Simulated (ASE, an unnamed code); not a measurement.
# What a run on AlP(110)/C(100) interface (210 atoms) costs

Aim: time one geometry of AlP(110)/C(100) interface (210 atoms) on more and more threads.

Main program and level: unnamed code; Kohn-Sham DFT, PBE, PAW (set soft_2), plane waves.

**1. The structure**

The cell holds 210 atoms: 24 Al, 24 P and 162 C. Cell: a = 12.836 Å, b = 13.482 Å, c = 22.293 Å, α = 90.0°, β = 90.0°, γ = 100.3°. It derives from AlP and C. Zinc-blende AlP(110), 3 repeat layers, 8 surface cells, strained +0.19 and +0.75 %; diamond-structure C(100), 3 layers, 27 cells, -0.19 and -0.74 %; outer planes 1.97 Å apart, 12 Å of vacuum above; not relaxed, displaced by a Gaussian of 0.02 Å. Regions: AlP, 48 atoms (24 Al and 24 P); C, 162 atoms (162 C). Vacuum lies along c.

Before any run, some limits are plain. The host structure and its lattice constant were typed by rule, without a check against the phase diagram. Beside vacuum, support functions can miss their usual error bounds without a warning. The main run has no spin polarisation, so any moments at edges, vacancies or dangling bonds can't form in it. Only the Γ point is sampled, in a cell whose shortest periodic width is 13 Å.

**2. Plane waves, all threads**

The series starts on the most threads, and fewer follow.

Contents of input.yaml:

```yaml
crystal:
  lattice:
    - [12.8364, 0.0, 0.0]
    - [-2.40095, 13.26659, 0.0]
    - [0.0, 0.0, 22.29349]
  atoms:
    - { symbol: Al, position: [0.00088, 5.0e-05, 0.26899] }
    - { symbol: P, position: [0.06172, 0.34261, 0.2703] }
    - { symbol: Al, position: [0.99935, 0.25206, 0.35543] }
    - { symbol: P, position: [0.05993, 0.09299, 0.35522] }
    - { symbol: Al, position: [0.00017, 0.00144, 0.44243] }
    - { symbol: P, position: [0.06417, 0.34734, 0.44096] }
    - { symbol: Al, position: [0.00113, 0.50095, 0.26793] }
    - { symbol: P, position: [0.06494, 0.84303, 0.26851] }
    - { symbol: Al, position: [0.00153, 0.75274, 0.35564] }
    - { symbol: P, position: [0.06352, 0.59684, 0.35393] }
    - { symbol: Al, position: [0.00301, 0.49945, 0.44259] }
    - { symbol: P, position: [0.06182, 0.84379, 0.44158] }
    - { symbol: Al, position: [0.24982, 0.37589, 0.26794] }
    - { symbol: P, position: [0.3132, 0.71917, 0.26942] }
    - { symbol: Al, position: [0.25281, 0.62376, 0.3554] }
    - { symbol: P, position: [0.31407, 0.47163, 0.35696] }
    - { symbol: Al, position: [0.2527, 0.37554, 0.44133] }
    - { symbol: P, position: [0.31426, 0.71774, 0.44137] }
    - { symbol: Al, position: [0.24944, 0.87685, 0.26857] }
    - { symbol: P, position: [0.31172, 0.21711, 0.26836] }
    - { symbol: Al, position: [0.25, 0.12511, 0.35476] }
    - { symbol: P, position: [0.31136, 0.96908, 0.35649] }
    - { symbol: Al, position: [0.25204, 0.87626, 0.44277] }
    - { symbol: P, position: [0.31545, 0.22158, 0.44324] }
    - { symbol: Al, position: [0.50502, 0.25345, 0.26811] }
    - { symbol: P, position: [0.56193, 0.59416, 0.26819] }
    - { symbol: Al, position: [0.50072, 0.50082, 0.35617] }
    - { symbol: P, position: [0.56372, 0.34576, 0.35692] }
    - { symbol: Al, position: [0.50095, 0.25222, 0.44075] }
    - { symbol: P, position: [0.56306, 0.59459, 0.44083] }
    - { symbol: Al, position: [0.49908, 0.75114, 0.27001] }
    - { symbol: P, position: [0.56251, 0.09289, 0.26845] }
    [... 172 atom lines left out ...]
    - { symbol: C, position: [0.15674, 0.26552, 0.52902] }
    - { symbol: C, position: [0.98922, 0.10159, 0.57052] }
    - { symbol: C, position: [0.0276, 0.19145, 0.61151] }
    - { symbol: C, position: [0.11843, 0.17003, 0.65144] }
    - { symbol: C, position: [0.08295, 0.07975, 0.69043] }
    - { symbol: C, position: [0.06575, 0.282, 0.73017] }
kpoints:
  mp_grid: { grid: [1, 1, 1] }
hamiltonian:
  xc: pbe
scf:
  occupations: { method: fermi_dirac, width: 0.025 }
output:
  forces: true
```

Run with:

```
$ dft run input.yaml --threads 56 --pin off --max-ram 81920MiB --backend cpu --events-out ev --progress --plain --runs-dir out
```

Numbers of over 12 decimals in the logs are rounded to 6 here.

The program printed:

```text
Engine: dft, aarch64-unknown-linux-gnu
Pseudopotentials: kind: paw
Pseudopotential: Al, paw, valence charge 3, recommended cutoff 420 eV (normal), Al.paw
Pseudopotential: P, paw, valence charge 5, recommended cutoff 420 eV (normal), P.paw
Pseudopotential: C, paw, valence charge 4, recommended cutoff 420 eV (normal), C.paw
Functional definition: PBE
  parameter kappa = 0.804
  parameter beta = 0.066725
  exchange = pbe_x(kappa = kappa, mu = beta*pi^2/3)
  correlation = pbe_c(beta = beta)
Crystal: 210 atoms, lattice volume = 3796.476 Å³
Basis set: ecut = 420 eV, 74269 PW (Γ), exchange–correlation on 180×192×300 points (8 copies of the dense FFT grid, shifted against one another)
Bands: 630, of which v1, the nominal top of the filled ones, is band 420 counted from 1 (419 counted from 0)
Symmetry: 1 space group operations
Space group: P1 (ITA 1), of the structure as read, at distance tolerance 1.6e-4 Å
k-points: 1
Non-local potential: Al, projectors of the file, l = 0: 2, l = 1: 2, l = 2: 1
Non-local potential: P, projectors of the file, l = 0: 2, l = 1: 2, l = 2: 2
Non-local potential: C, projectors of the file, l = 0: 2, l = 1: 2, l = 2: 1
PAW form: soft (Blöchl's): semilocal exchange-correlation on the pseudo side does not see the compensation charge
PAW one-centre angular grid: Al, 110 points (default); XC on 64 Gauss nodes
PAW one-centre angular grid: P, 110 points (default); XC on 64 Gauss nodes
PAW one-centre angular grid: C, 110 points (default); XC on 64 Gauss nodes
Initial density: superposition of atomic densities (neutral atoms: chi_scale 0, normalization atom), corrected by the library's trained network
Initial wavefunctions: pseudopotential atomic-orbital guess
Functional: x = pbe(κ = 0.804, μ = 0.219515), c = pbe(β = 0.066725)
SCF iter   1: F=—  HF=-71519.682811 eV  |F-HF|=—  |Δ(HF+E_count)|=         —  Δρ=2.35e-2  dr2=3.38e2  ethr=1.77e-3  ⟨swp⟩=8.0  Hψ=3530  notcnv=0  defer=142
preconditioner: auto → LDOS  [metal: Δε(μ)=0.019 eV  Ē_g=12.299 eV  σ=0.025 eV  W_gap=0.18  n_scr=618 (ndim 8)  ℏωp=17.5 eV  f_vac=0.396  D(μ)=88.39/eV (n_scr^D=562)  β→1.0]
SCF iter   2: F=—  HF=-71513.027307 eV  |F-HF|=—  |Δ(HF+E_count)|=    6.66e0  Δρ=9.89e-3  dr2=1.81e1  ethr=1.77e-3  ⟨swp⟩=2.0  Hψ=774  notcnv=0  defer=183
SCF iter   3: F=—  HF=-71512.308903 eV  |F-HF|=—  |Δ(HF+E_count)|=   7.18e-1  Δρ=4.85e-3  dr2=5.47e0  ethr=1.77e-3  ⟨swp⟩=3.0  Hψ=764  notcnv=0  defer=183
SCF iter   4: F=—  HF=-71511.983981 eV  |F-HF|=—  |Δ(HF+E_count)|=   3.25e-1  Δρ=2.38e-3  dr2=1.08e0  ethr=6.52e-4  ⟨swp⟩=2.0  Hψ=740  notcnv=0  defer=184
SCF iter   5: F=—  HF=-71511.890143 eV  |F-HF|=—  |Δ(HF+E_count)|=   9.38e-2  Δρ=1.27e-3  dr2=2.73e-1  ethr=1.29e-4  ⟨swp⟩=3.0  Hψ=749  notcnv=0  defer=186
SCF iter   6: F=—  HF=-71511.865072 eV  |F-HF|=—  |Δ(HF+E_count)|=   2.51e-2  Δρ=6.62e-4  dr2=4.96e-2  ethr=3.25e-5  ⟨swp⟩=3.0  Hψ=872  notcnv=0  defer=186
SCF iter   7: F=—  HF=-71511.859971 eV  |F-HF|=—  |Δ(HF+E_count)|=   5.10e-3  Δρ=3.03e-4  dr2=9.93e-3  ethr=5.91e-6  ⟨swp⟩=3.0  Hψ=901  notcnv=0  defer=186
SCF iter   8: F=—  HF=-71511.858870 eV  |F-HF|=—  |Δ(HF+E_count)|=   1.10e-3  Δρ=1.71e-4  dr2=2.54e-3  ethr=1.18e-6  ⟨swp⟩=3.0  Hψ=930  notcnv=0  defer=186
SCF iter   9: F=—  HF=-71511.858715 eV  |F-HF|=—  |Δ(HF+E_count)|=   1.55e-4  Δρ=9.02e-5  dr2=7.51e-4  ethr=3.03e-7  ⟨swp⟩=2.0  Hψ=641  notcnv=0  defer=186
SCF iter  10: F=—  HF=-71511.858773 eV  |F-HF|=—  |Δ(HF+E_count)|=   5.80e-5  Δρ=3.93e-5  dr2=1.27e-4  ethr=8.94e-8  ⟨swp⟩=2.0  Hψ=641  notcnv=0  defer=186
SCF iter  11: F=—  HF=-71511.858757 eV  |F-HF|=—  |Δ(HF+E_count)|=   1.54e-5  Δρ=1.96e-5  dr2=2.82e-5  ethr=1.51e-8  ⟨swp⟩=2.0  Hψ=647  notcnv=0  defer=186
SCF iter  12: F=—  HF=-71511.857716 eV  |F-HF|=—  |Δ(HF+E_count)|=   1.04e-3  Δρ=1.09e-5  dr2=9.06e-6  ethr=3.36e-9  ⟨swp⟩=2.0  Hψ=970  notcnv=0  defer=186
SCF iter  13: F=—  HF=-71511.857717 eV  |F-HF|=—  |Δ(HF+E_count)|=   7.29e-7  Δρ=5.61e-6  dr2=2.61e-6  ethr=1.08e-9  ⟨swp⟩=2.0  Hψ=733  notcnv=0  defer=186
SCF iter  14: F=—  HF=-71511.857717 eV  |F-HF|=—  |Δ(HF+E_count)|=   9.07e-8  Δρ=2.96e-6  dr2=7.29e-7  ethr=3.11e-10  ⟨swp⟩=2.0  Hψ=870  notcnv=0  defer=186
SCF iter  15: F=—  HF=-71511.857718 eV  |F-HF|=—  |Δ(HF+E_count)|=   2.14e-7  Δρ=1.46e-6  dr2=1.77e-7  ethr=8.68e-11  ⟨swp⟩=2.0  Hψ=644  notcnv=0  defer=186
SCF iter  16: F=-71511.857717 eV  HF=-71511.857718 eV  |F-HF|=2.94e-8  |Δ(HF+E_count)|=   2.34e-8  Δρ=6.52e-7  dr2=4.29e-8  ethr=1.19e-11  ⟨swp⟩=4.0  Hψ=1750  notcnv=0
SCF 1 converged in 16 iterations: F = -71511.857717 eV  dr2 = 4.29e-8
  greatest PAW one-centre occupation: 0.796 electrons in one spin orbital (limit 2), on the P atom at site 35 (counted from 0), in its partial waves of l = 0
SCF converged after 16 iterations
Free energy (F): -71511.857717 eV
Harris-Foulkes:  -71511.857718 eV  (|F-HF|=2.94e-8)
Internal energy: -71511.756521 eV  (E = F + TS)
E sigma→0 (E₀):  -71511.807119 eV
Entropy (-TS):   -0.101196 eV (-0.482 meV/atom)
Fermi energy:    1.731562 eV
--- Per-component energies (eV) ---
  E_band       = -4693.377649
  E_kinetic    = 16566.898404
  E_local      = -459982.068115  (includes V_loc(G=0)·N_el)
  E_nonlocal   = 5397.608140
  E_hartree    = 223140.501872
  E_xc         = -10119.909167
  E_vxc        = -11678.000164  (∫ρ·V_xc dr)
  E_paw        = -40899.881000  (= ΣΔE_a)
  E_vpaw       = -1278.812161  (= ΣTr[D̂ρ^β])
  E_aug_tail   = 0.001193  (compensation charges beyond the density's cutoff)
  E_ewald      = 194385.092152
  E_smearing   = -0.101196  (= −TS)
  E_closure    = -0.000000  (closes the sum)
  Σ components = -71511.857717   (vs F -71511.857717, Δ=0.00e0)
--- Forces (eV/Å), atoms counted from 1 ---
  atom   1  Al    -0.36272376    -1.29955737     1.39505532
  atom   2  P      0.31535109     0.99517447    -1.46928154
  atom   3  Al     0.20643236    -0.19524339     0.71158497
  atom   4  P      0.55240894     0.93997737    -0.61414835
  atom   5  Al     0.84471308     0.39240307     1.45325957
  atom   6  P     -1.28515461    -1.07500317    -0.10994300
  atom   7  Al    -0.60301727    -1.35057401     1.51310727
  atom   8  P     -0.18882493     0.68832434    -1.15421061
  atom   9  Al    -0.50820907    -0.15679340     0.15816747
  atom  10  P      0.37743275     0.44410848    -0.08392303
  atom  11  Al     0.54035006     0.06276159     0.17310969
  atom  12  P     -1.31192219     0.77814204     0.14198932
  atom  13  Al    -0.46404238    -1.27830273     1.69201542
  atom  14  P      0.02265085     0.72535921    -1.07606100
[...]
atom 209  C     -0.17414226    -0.25659104     3.15101914
  atom 210  C     -1.03959819     0.02546682    -1.98588491
  max |Σ_I F_I| component: 5.59e-5 eV/Å
```

Run time: 20 s. Hardware: 56 threads of Arm Neoverse N1, host not shared; peak memory 6.5 GiB; 15 min of CPU time.

Read from the output:

| Quantity | Value |
| --- | --- |
| free energy | -71511.8577 eV |
| free energy per atom | -340.5327 eV/atom |
| SCF cycles | 16 |
| r.m.s. force component | 1.228 eV/Å |
| longest force | 4.598 eV/Å |
| Fermi energy | 1.732 eV |

The r.m.s. force component of 1.2 eV/Å sets the scale for the differences below.

**3. Plane waves, 32 threads**

The same input is run on another number of threads.

input.yaml is that of step 2.

Run with:

```
$ dft run input.yaml --threads 32 --pin off --max-ram 81920MiB --backend cpu --events-out ev --progress --plain --runs-dir out
```

The program printed:

```text
[...]
Crystal: 210 atoms, lattice volume = 3796.476 Å³
Basis set: ecut = 420 eV, 74269 PW (Γ), exchange–correlation on 180×192×300 points (8 copies of the dense FFT grid, shifted against one another)
Bands: 630, of which v1, the nominal top of the filled ones, is band 420 counted from 1 (419 counted from 0)
Symmetry: 1 space group operations
[...]
k-points: 1
[...]
SCF iter   1: F=—  HF=-71519.682811 eV  |F-HF|=—  |Δ(HF+E_count)|=         —  Δρ=2.35e-2  dr2=3.38e2  ethr=1.77e-3  ⟨swp⟩=8.0  Hψ=3530  notcnv=0  defer=142
[...]
SCF iter  15: F=—  HF=-71511.857718 eV  |F-HF|=—  |Δ(HF+E_count)|=   2.14e-7  Δρ=1.46e-6  dr2=1.77e-7  ethr=8.67e-11  ⟨swp⟩=2.0  Hψ=644  notcnv=0  defer=186
SCF iter  16: F=-71511.857717 eV  HF=-71511.857718 eV  |F-HF|=2.95e-8  |Δ(HF+E_count)|=   2.36e-8  Δρ=6.52e-7  dr2=4.29e-8  ethr=1.19e-11  ⟨swp⟩=4.0  Hψ=1761  notcnv=0
SCF 1 converged in 16 iterations: F = -71511.857717 eV  dr2 = 4.29e-8
[...]
SCF converged after 16 iterations
Free energy (F): -71511.857717 eV
[...]
Internal energy: -71511.756521 eV  (E = F + TS)
E sigma→0 (E₀):  -71511.807119 eV
Entropy (-TS):   -0.101196 eV (-0.482 meV/atom)
Fermi energy:    1.731562 eV
[...]
Σ components = -71511.857717   (vs F -71511.857717, Δ=0.00e0)
--- Forces (eV/Å), atoms counted from 1 ---
  atom   1  Al    -0.36272378    -1.29955743     1.39505536
  atom   2  P      0.31535115     0.99517451    -1.46928149
  atom   3  Al     0.20643241    -0.19524330     0.71158496
  atom   4  P      0.55240910     0.93997729    -0.61414844
[...]
atom 210  C     -1.03959822     0.02546673    -1.98588483
  max |Σ_I F_I| component: 5.58e-5 eV/Å
```

Elapsed: 26 s, on 32 threads; peak memory 6 GiB.

On 32 threads the run takes 1.33 times as long as on 56, with the same forces.

**4. Plane waves, 16 threads**

The same input is run on another number of threads.

input.yaml is that of step 3.

Run with:

```
$ dft run input.yaml --threads 16 --pin off --max-ram 81920MiB --backend cpu --events-out ev --progress --plain --runs-dir out
```

It took 45 s on 16 threads; peak memory 5.6 GiB; 11 min of CPU time.

It converged in 16 SCF cycles; the log is left out.

On 16 threads the run takes 2.25 times as long as on 56, with the same forces.

**5. Plane waves, 8 threads**

The same input is run on another number of threads.

input.yaml is that of step 4.

Run with:

```
$ dft run input.yaml --threads 8 --pin off --max-ram 81920MiB --backend cpu --events-out ev --progress --plain --runs-dir out
```

Run time: 83 s. Hardware: 8 threads; peak memory 5.5 GiB.

It converged in 16 SCF cycles; the log is left out.

On 8 threads the run takes 4.19 times as long as on 56, with the same forces.

**6. Plane waves, 4 threads**

The same input is run on another number of threads.

input.yaml is that of step 5.

Run with:

```
$ dft run input.yaml --threads 4 --pin off --max-ram 81920MiB --backend cpu --events-out ev --progress --plain --runs-dir out
```

Run time: 2.7 min. Hardware: 4 threads; peak memory 5.4 GiB.

It converged in 16 SCF cycles; the log is left out.

On 4 threads the run takes 8.15 times as long as on 56, with the same forces.

**7. Plane waves, 2 threads**

The same input is run on another number of threads.

input.yaml is that of step 6.

Run with:

```
$ dft run input.yaml --threads 2 --pin off --max-ram 81920MiB --backend cpu --events-out ev --progress --plain --runs-dir out
```

The program printed:

```text
[...]
Crystal: 210 atoms, lattice volume = 3796.476 Å³
Basis set: ecut = 420 eV, 74269 PW (Γ), exchange–correlation on 180×192×300 points (8 copies of the dense FFT grid, shifted against one another)
Bands: 630, of which v1, the nominal top of the filled ones, is band 420 counted from 1 (419 counted from 0)
Symmetry: 1 space group operations
[...]
k-points: 1
[...]
SCF iter   1: F=—  HF=-71519.682811 eV  |F-HF|=—  |Δ(HF+E_count)|=         —  Δρ=2.35e-2  dr2=3.38e2  ethr=1.77e-3  ⟨swp⟩=8.0  Hψ=3530  notcnv=0  defer=142
[...]
SCF iter  15: F=—  HF=-71511.857718 eV  |F-HF|=—  |Δ(HF+E_count)|=   2.14e-7  Δρ=1.46e-6  dr2=1.77e-7  ethr=8.68e-11  ⟨swp⟩=2.0  Hψ=644  notcnv=0  defer=186
SCF iter  16: F=-71511.857717 eV  HF=-71511.857718 eV  |F-HF|=2.94e-8  |Δ(HF+E_count)|=   2.32e-8  Δρ=6.52e-7  dr2=4.30e-8  ethr=1.19e-11  ⟨swp⟩=4.0  Hψ=1761  notcnv=0
SCF 1 converged in 16 iterations: F = -71511.857717 eV  dr2 = 4.30e-8
[...]
SCF converged after 16 iterations
Free energy (F): -71511.857717 eV
[...]
Internal energy: -71511.756521 eV  (E = F + TS)
E sigma→0 (E₀):  -71511.807119 eV
Entropy (-TS):   -0.101196 eV (-0.482 meV/atom)
Fermi energy:    1.731562 eV
[...]
Σ components = -71511.857717   (vs F -71511.857717, Δ=0.00e0)
--- Forces (eV/Å), atoms counted from 1 ---
  atom   1  Al    -0.36272379    -1.29955737     1.39505531
  atom   2  P      0.31535113     0.99517436    -1.46928135
  atom   3  Al     0.20643240    -0.19524335     0.71158489
  atom   4  P      0.55240895     0.93997741    -0.61414840
[...]
atom 210  C     -1.03959819     0.02546665    -1.98588478
  max |Σ_I F_I| component: 5.65e-5 eV/Å
```

Run time: 5.2 min. Hardware: 2 threads; peak memory 5.3 GiB; 10 min of CPU time.

On 2 threads the run takes 15.7 times as long as on 56, with the same forces.

(Continued in part 2 of 2.)

[Logs are printed without paths, hosts, clocks, repeated set-up lines and the standing remarks that a program may print on its own settings, such as how far it seeks lower states.]

[Hosts, paths, dates, database ids (printed as entryN), source tags and the programs' standing remarks are cut or masked in the printed files.]
